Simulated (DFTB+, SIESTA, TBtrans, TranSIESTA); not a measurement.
# Transport through 1,2-ethanediamine between two Cu chains (relaxed at zero bias, lead layers held), part 5 of 6

Aim: how much does the transmission of 1,2-ethanediamine between two Cu chains (relaxed at zero bias, lead layers held) hang on the level of theory, and what does each level cost? The current runs along the third cell vector; the first and last atoms are layers of the leads.

SIESTA 5.4.2, TranSIESTA 5.4.2, TBtrans 5.4.2, DFTB+ 25.1 and DFTB+ 25.1, with a numpy script; PBE, numerical atomic orbitals (DZP), PseudoDojo norm-conserving files converted to PSML; other levels are named step by step (the session's first sound run).

So far. Step 11 (Transmission and current under bias, bias 0.9 V): The current is 1.13 μA for both spins, so I/V is 0.0162 G0. TBtrans prints one spin, half of that. By hand: Landauer's sum over the window from -0.45 to 0.45 eV: T at five even points is 0.0221, 0.0159, 0.0147, 0.0150, 0.0164, Simpson's rule gives a mean of 0.0160, and I ≈ 77.48 µS × 0.0160 × 0.9 V = 1.11 μA, with sharp Fermi edges.

In doubt: a PseudoDojo file used here is known to give poor structures and forces (step 14), which bears on pressures, cells, forces and phonons.

### Step 14. Transmission at zero bias, case basis SZ

This step: PBE, numerical atomic orbitals (SZ), PseudoDojo norm-conserving files converted to PSML; open system by non-equilibrium Green functions (TBtrans 5.4.2).

Input file TBT.fdf:

```
TS.Voltage 0 eV
%block TBT.k
  1 0 0 0.0
  0 1 0 0.0
  0 0 1 0.0
%endblock TBT.k
%block TBT.Contour.line
  from -2.0125 eV to 2.0125 eV
  delta 0.025 eV
  method mid-rule
%endblock TBT.Contour.line
TBT.T.Bulk true
TBT.DOS.Gf true
TBT.T.Eig 3
TBT.Elecs.Eta 0.0001 eV
TBT.DOS.A true
TBT.Current.Orb true
%include DEV.fdf
```

On the command line:

```
$ OMP_NUM_THREADS=1 mpirun -n 2 tbtrans TBT.fdf > szp.tbt0.out
```

Output:

```text
[set-up: chosen lines alone; mixer, timer, moment and ruler lines and repeats of a warning are left out throughout]
                           *  WELCOME TO TBtrans  *
reinit: Reading from file TBT.fdf
reinit: System Label: DEV
tbt: Number of transport k-points = 1
tbt: Electronic temperature (reference)             =  300.0000 K
tbt: No applied bias
tbt:           >> Electrodes <<
tbt: >> Left
tbt:   Chemical shift                               =    0.000000 eV
tbt:   Electronic temperature                       =  300.000000 K
[...]
tbt:   Electronic temperature                       =  300.000000 K
tbt:   Electrode self-energy imaginary Eta          =  0.1000E-03 eV
ts:              >> TBtrans contour <<
 Left principal cell is perfect!
 Right principal cell is perfect!
Region (16): [A]-device
  [ 5 -- 20 ]
  [ 1 -- 4 ]
  [ 5 -- 6 ]
  [ 21 -- 24 ]
  [ 19 -- 20 ]
Region (4): [TRI] device region
tbt: [memory] sum of electrode and sparse: 291.742 kB
tbt: Estimated file size of DEV.TBT.nc: 1.564 MB
[...]
Currents (ensure entire Fermi function window):
Left -> Right, V [V] / I [A]:  0.00000     V /  0.00000     A
Left -> Right, V [V] / P [W]:  0.00000     V /  0.00000     W
```

Elapsed: 1.6 s, on 2 MPI ranks of Intel Xeon 6975P-C (Granite Rapids), shared host; peak memory 0.23 GiB.

One spin. Table of transmission by energy, zero at the Fermi level:

```csv
energy (eV),transmission
-2.000,4.2e-4
-1.825,0.972
-1.800,0.880
-1.725,0.209
-1.600,0.0465
-1.400,0.0454
-1.200,0.0460
-1.050,0.174
-1.000,0.0328
-0.800,0.0406
-0.600,0.0456
-0.400,0.0547
-0.200,0.0670
0.000,0.116
0.200,0.111
0.400,0.181
0.600,0.333
0.800,0.661
1.000,0.997
1.025,1.000
1.200,0.784
1.400,0.507
1.600,0.384
1.800,0.378
2.000,0.528
```

The conductance is 0.103 G0, 3.9 times that of the case PBE, DZP. That is a thermal mean; T at the Fermi level itself gives 0.116 G0.

### Step 15. The junction as a periodic cell, case GFN1-xTB

This step: GFN1-xTB Hamiltonian of the periodic cell between leads' self-energies (DFTB+ 25.1).

Changed here: GFN1-xTB. A cheaper Hamiltonian on the same geometry shows what the approximation costs. The periodic cell gives self-consistent charges, from which the Hamiltonian is then written out; one principal layer of the lead was run in the same way.

Input file dftb_in.hsd:

```
Geometry = GenFormat {
  <<< "geo.gen"
}
Hamiltonian = xTB {
  Method = "GFN1-xTB"
  SccTolerance = 1e-06
  MaxSccIterations = 300
  Mixer = Broyden {
    MixingParameter = 0.1
  }
  Filling = Fermi {
    Temperature [K] = 300
  }
  KPointsAndWeights = SupercellFolding {
    1 0 0
    0 1 0
    0 0 2
    0.0 0.0 0.0
  }
}
Options {
  WriteChargesAsText = Yes
}
Analysis {
  MullikenAnalysis = Yes
  PrintForces = Yes
}
ParserOptions {
  ParserVersion = 14
}
```

Input file geo.gen:

```
24 S
  Cu N H C
   1 1     4.500000     4.500000     1.150000
   2 1     4.500000     4.500000     3.450000
   3 1     4.500000     4.500000     5.750000
   4 1     4.500000     4.500000     8.050000
   5 1     4.518493     4.500025    10.310644
   6 1     4.520392     4.499853    12.546013
   7 2     3.975502     4.500065    14.507529
   8 3     3.350840     5.329473    14.532646
   9 3     3.350437     3.670576    14.533038
  10 3     5.534444     5.397316    15.621516
  11 3     5.534457     3.602761    15.621619
  12 4     4.871974     4.499951    15.701070
  13 4     4.128008     4.500122    17.061670
  14 3     3.465503     3.602723    17.141166
  15 3     3.465595     5.397273    17.141267
  16 3     5.649547     3.670719    18.229729
  17 3     5.649184     5.329600    18.230178
  18 2     5.024573     4.499814    18.255215
  19 1     4.479562     4.499803    20.216562
  20 1     4.481523     4.500037    22.451980
  21 1     4.500000     4.500000    24.712800
  22 1     4.500000     4.500000    27.012800
  23 1     4.500000     4.500000    29.312800
  24 1     4.500000     4.500000    31.612800
  0.0 0.0 0.0
  9.000000 0.000000 0.000000
  0.000000 9.000000 0.000000
  0.000000 0.000000 32.762800
```

On the command line:

```
$ OMP_NUM_THREADS=2 dftb+ > dftb.out
```

Output:

```text
|  DFTB+ development version (commit: a23bfb2)
[...]
WARNING!
-> Dipole printed for extended system : value printed is not well defined
[...]
Mode:                        Static calculation
Self consistent charges:     Yes
SCC-tolerance:                 0.100000E-05
Max. scc iterations:                    300
[...]
Electronic solver:           Relatively robust
Mixer:                       Broyden mixer
[...]
-> parametrization:          GFN1-xTB
-> repulsion:                Yes
-> dispersion:               Yes
-> halogen bonding:          Yes
-> electrostatics:           Yes
   -> isotropic:             Yes
   -> anisotropic:           No
   -> third-order:           Yes
[...]
Included shells:            Cu:  d, s, p
                             N:  s, p
                             H:  s, s2
                             C:  s, p
[...]
***  Geometry step: 0
 iSCC Total electronic   Diff electronic      SCC error
    1   -0.69193783E+02    0.00000000E+00    0.13873145E+01
    2   -0.69152631E+02   -0.69193783E+02    0.11284371E+01
    3   -0.68390563E+02    0.41152091E-01    0.94311588E+00
    4   -0.68876776E+02    0.76206807E+00    0.66100998E+00
    5   -0.68745780E+02   -0.48621305E+00    0.96319693E+00
    6   -0.68760895E+02    0.13099527E+00    0.89959082E+00
    7   -0.69238334E+02   -0.15114769E-01    0.38588828E+00
    8   -0.69156260E+02   -0.47743872E+00    0.33701141E+00
    9   -0.69213954E+02    0.82073608E-01    0.18785948E+00
   10   -0.69326090E+02   -0.57693499E-01    0.83539932E-01
   11   -0.69300884E+02   -0.11213647E+00    0.20067553E+00
   12   -0.69319431E+02    0.25205855E-01    0.85238566E-01
   13   -0.69328972E+02   -0.18546356E-01    0.52193133E-01
   14   -0.69329793E+02   -0.95409807E-02    0.20424012E-01
   15   -0.69327586E+02   -0.82162002E-03    0.48067498E-01
   16   -0.69328294E+02    0.22077263E-02    0.35816367E-01
   17   -0.69328285E+02   -0.70843482E-03    0.36701909E-01
   18   -0.69328763E+02    0.93347905E-05    0.31193255E-01
   19   -0.69329774E+02   -0.47776531E-03    0.13304865E-01
[...]
20   -0.69329956E+02   -0.10109883E-02    0.64217118E-02
   21   -0.69329979E+02   -0.18250179E-03    0.33544302E-02
   22   -0.69329981E+02   -0.22440173E-04    0.23119971E-02
   23   -0.69329982E+02   -0.24724236E-05    0.16881867E-02
   24   -0.69329982E+02   -0.11191810E-05    0.98110804E-03
   25   -0.69329982E+02    0.44559457E-07    0.66945133E-03
   26   -0.69329981E+02    0.54749391E-06    0.19070307E-03
   27   -0.69329981E+02    0.47576864E-06    0.14401077E-03
   28   -0.69329981E+02   -0.16085551E-08    0.44958004E-04
   29   -0.69329981E+02   -0.45934485E-07    0.60117240E-04
   30   -0.69329981E+02    0.17038246E-08    0.29124013E-04
   31   -0.69329981E+02    0.20708342E-08    0.13381411E-04
   32   -0.69329981E+02    0.29989394E-07    0.30713375E-05
[...]
33   -0.69329981E+02    0.73355721E-08    0.82634393E-06
Total Energy:                      -69.1584976983 H        -1881.8985 eV
Extrapolated to 0K:                -69.1599250823 H        -1881.9373 eV
Total Mermin free energy:          -69.1613524663 H        -1881.9762 eV
```

Numbers from this step:

```yaml
fermi_energy: -10.70 eV
```

### Step 16. T(E) at 0 V, case GFN1-xTB

Input file run.py:

```python
import json, re
import numpy as np
from numpy.linalg import inv, eigh, eigvalsh

Ha = 27.211386
n_lead, slices = 4, [0, 4, 20]      # atoms of a principal layer; first atom of each slice of the device
order = list(range(24))      # atoms of the device by height
energies = np.arange(-2.0125, 2.0125 + 1e-9, 0.025)
eta, temperature, mesh, align = 0.0001, 300, (1, 1), True


def read(path):
    """Blocks (atom, neighbour, cell, matrix) of hamreal1.dat or overreal.dat."""
    words = re.sub(r'#.*', '', open(path).read()).split()
    n = int(words[0])
    norb = [int(w) for w in words[3:1 + 3 * n:3]]
    blocks, i = [], 1 + 3 * n
    while i < len(words):
        a, b, cell = int(words[i]) - 1, int(words[i + 2]) - 1, [int(w) for w in words[i + 3:i + 6]]
        m = np.array(words[i + 6:i + 6 + norb[a] * norb[b]], float).reshape(norb[a], norb[b])
        blocks.append((a, b, cell, m))
        i += 6 + m.size
    return np.r_[0, np.cumsum(norb)], blocks


def matrix(data, k, R):
    """The block between cell 0 and cell R along the current, at wave vector k across it."""
    at, blocks = data
    M = np.zeros((at[-1], at[-1]), complex)
    for a, b, c, m in blocks:
        phase = np.exp(2j * np.pi * (k[0] * c[0] + k[1] * c[1]))
        if c[2] == R:
            M[at[a]:at[a + 1], at[b]:at[b + 1]] += m * phase
        if c[2] == -R and a != b:      # a pair of unlike atoms is listed once
            M[at[b]:at[b + 1], at[a]:at[a + 1]] += m.T * phase.conjugate()
    return M


def fermi_level(folder):
    return float(re.search(r'Fermi level:.*H +(\S+) eV', open(folder + '/detailed.out').read())[1])


def surface(a0, a1):
    es, e, a, b = a0.copy(), a0.copy(), a1[0].copy(), a1[1].copy()
    for _ in range(200):
        g = inv(e)
        ag, bg = a @ g, b @ g
        es, e = es - ag @ b, e - ag @ b - bg @ a
        a, b = -ag @ a, -bg @ b
        if abs(a).max() < 1e-11:
            break
    return inv(es)


files = {f: [read(f'{f}/{x}') for x in ('hamreal1.dat', 'overreal.dat')] for f in ('lead', 'device')}
fermi = fermi_level('device')
at = files['device'][0][0]
cut = [np.concatenate([np.arange(at[a], at[a + 1]) for a in order[i:j]]) for i, j in zip(slices, slices[1:] + [len(order)])]
points = [(i, j) for i in range(mesh[0]) for j in range(mesh[1]) if (i, j) <= (-i % mesh[0], -j % mesh[1])]
weights = [(1 if (i, j) == (-i % mesh[0], -j % mesh[1]) else 2) / (mesh[0] * mesh[1]) for i, j in points]
T, N, top, tail, dropped = np.zeros(len(energies)), np.zeros(len(energies)), np.zeros((3, len(energies))), 0.0, 0.0
for (i, j), w in zip(points, weights):
    k = (i / mesh[0], j / mesh[1])
    H, S = Ha * matrix(files['device'][0], k, 0), matrix(files['device'][1], k, 0)
    (H0, H1, H2), (S0, S1) = [Ha * matrix(files['lead'][0], k, R) for R in range(3)], [matrix(files['lead'][1], k, R) for R in range(2)]
    n = len(H0)
    shift = np.mean(np.diag(H)[:n] - np.diag(H0)).real if align else fermi - fermi_level('lead')
    H0, H1, zero = H0 + shift * S0, H1 + shift * S1, fermi_level('lead') + shift
    tail = max(tail, abs(H2).max())
    dropped = max([dropped] + [abs(H[np.ix_(a, b)]).max() for a, b in zip(cut, cut[2:])])
    for m, e in enumerate(energies):
        z = zero + e + 1j * eta
        a0, up, down = z * S0 - H0, z * S1 - H1, z * S1.conj().T - H1.conj().T
        sl, sr = down @ surface(a0, (down, up)) @ up, up @ surface(a0, (up, down)) @ down
        gl, gr = 1j * (sl - sl.conj().T), 1j * (sr - sr.conj().T)
        A = (zero + e) * S - H
        g = g1 = inv(A[np.ix_(cut[0], cut[0])] - sl)
        for a, b in zip(cut, cut[1:]):
            v = A[np.ix_(a, b)]
            g = inv(A[np.ix_(b, b)] - v.conj().T @ g @ v - (sr if b is cut[-1] else 0))
            g1 = -g1 @ v @ g
        x, u = eigh(gl)
        root = u * np.sqrt(x.clip(0))
        t = eigvalsh(root.conj().T @ g1 @ gr @ g1.conj().T @ root)[::-1].clip(0)
        bulk = inv(a0 - sl - sr)
        T[m] += w * t.sum()
        N[m] += w * np.trace(gl @ bulk @ gr @ bulk.conj().T).real
        top[:, m] += w * t[:3]

print(f'orbitals: device {at[-1]}, principal layer {n}; slices {len(cut)}; k points {len(points)}')
print(f'Fermi level of the device cell {fermi:.4f} eV; shift of the lead {shift:.4f} eV; zero of energy (Fermi level of the lead) {zero:.4f} eV')
print(f'largest element left out: past the next layer of the lead {tail:.1e} eV, between slices {dropped:.1e} eV')
print('  E-E_F (eV)   T (one spin)   channels   three largest eigenchannels')
for row in zip(energies, T, N, *top):
    print('%10.3f  %12.4e  %9.4f  %10.3e %10.3e %10.3e' % row)
kT = 8.617333e-5 * temperature
fine = np.linspace(energies[0], energies[-1], 6001)
y = np.exp(np.interp(fine, energies, np.log(T + 1e-30)))
f = 1 / (1 + np.exp(np.clip(fine / kT, -200, 200)))
G = np.trapezoid(y * f * (1 - f) / kT, fine)
seebeck = -np.trapezoid(y * f * (1 - f) / kT * fine, fine) / (G * temperature) * 1e6
print(f'conductance at {temperature} K: {G:.5g} G0 a cell; thermopower {seebeck:.4g} uV/K')
json.dump(dict(E=energies.tolist(), T=T.tolist(), N=N.tolist(), top=top.tolist(), G=G, seebeck=seebeck, tail=tail, dropped=dropped,
               shift=shift, orbitals=int(at[-1]), lead=n), open('result.json', 'w'))
```

device/dftb_in.hsd, as its differences from dftb_in.hsd of step 15:

```diff
@@ -19,9 +19,7 @@
   }
+  ReadInitialCharges = Yes
 }
 Options {
-  WriteChargesAsText = Yes
-}
-Analysis {
-  MullikenAnalysis = Yes
-  PrintForces = Yes
+  ReadChargesAsText = Yes
+  WriteRealHS = Yes
 }
```

On the command line:

```
$ (cd lead && OMP_NUM_THREADS=2 dftb+ > dump.out)
$ (cd device && OMP_NUM_THREADS=2 dftb+ > dump.out)
$ OMP_NUM_THREADS=1 python run.py
```

Output:

```text
orbitals: device 140, principal layer 36; slices 3; k points 1
Fermi level of the device cell -10.6970 eV; shift of the lead 0.5093 eV; zero of energy (Fermi level of the lead) -10.6834 eV
largest element left out: past the next layer of the lead 3.9e-05 eV, between slices 8.9e-12 eV
  E-E_F (eV)   T (one spin)   channels   three largest eigenchannels
    -2.013    2.2203e-18     0.0000   2.220e-18  6.669e-23  5.817e-34
    -1.988    3.7190e-18     0.0000   3.719e-18  1.055e-22  9.124e-34
    -1.963    6.3805e-18     0.0000   6.380e-18  1.708e-22  1.921e-33
    -1.938    1.1242e-17     0.0000   1.124e-17  2.838e-22  1.919e-33
    -1.913    2.0408e-17     0.0000   2.041e-17  4.865e-22  4.696e-33
[... further lines left out ...]
     1.912    1.9964e-04     0.9998   1.996e-04  1.281e-18  2.076e-19
     1.937    1.9594e-04     0.9998   1.959e-04  2.024e-18  3.469e-19
     1.962    1.9214e-04     0.9998   1.921e-04  3.252e-18  5.896e-19
     1.987    1.8825e-04     0.9998   1.883e-04  5.324e-18  1.021e-18
     2.012    1.8424e-04     0.9998   1.842e-04  8.897e-18  1.804e-18
conductance at 300 K: 0.0013678 G0 a cell; thermopower 30.04 uV/K
```

One spin; set to 0 where a lead has no channel. Table of transmission by energy, zero at the Fermi level:

```csv
energy (eV),transmission
-1.988,0
-1.913,0
-1.812,0
-1.712,0
-1.613,0
-1.512,0.00324
-1.413,0.00269
-1.312,6.0e-4
-1.262,0.226
-1.212,0.0587
-1.113,0.621
-1.087,0.721
-1.012,2.1e-4
-0.912,0.00108
-0.812,0.00378
-0.713,0.00833
-0.613,0.00606
-0.512,0.00522
-0.412,0.00406
-0.312,0.00317
-0.212,0.00236
-0.113,0.00189
-0.013,0.00151
0.113,8.1e-4
0.212,6.7e-4
0.312,5.9e-4
0.412,5.3e-4
0.512,4.8e-4
0.613,4.4e-4
0.713,4.1e-4
0.812,3.9e-4
0.912,3.6e-4
0.988,3.5e-4
1.113,3.2e-4
1.212,3.0e-4
1.288,2.9e-4
1.413,2.7e-4
1.488,2.6e-4
1.613,2.4e-4
1.712,2.3e-4
1.788,2.2e-4
1.913,2.0e-4
1.988,1.9e-4
```

The conductance is 0.00137 G0, 0.051 times that of the case PBE, DZP. The thermopower is positive, since T(E) falls through the Fermi level.

[end of part 5 of 6]

[Logs are printed without paths, hosts, clocks, repeated set-up lines and the standing remarks that a program may print on its own settings, such as how far it seeks lower states.]

[Hosts, paths, dates, database ids (printed as entryN), source tags and the programs' standing remarks are cut or masked in the printed files.]

[The hand estimate by Mott's formula is printed only where it lies within 25 % of the full integral.]
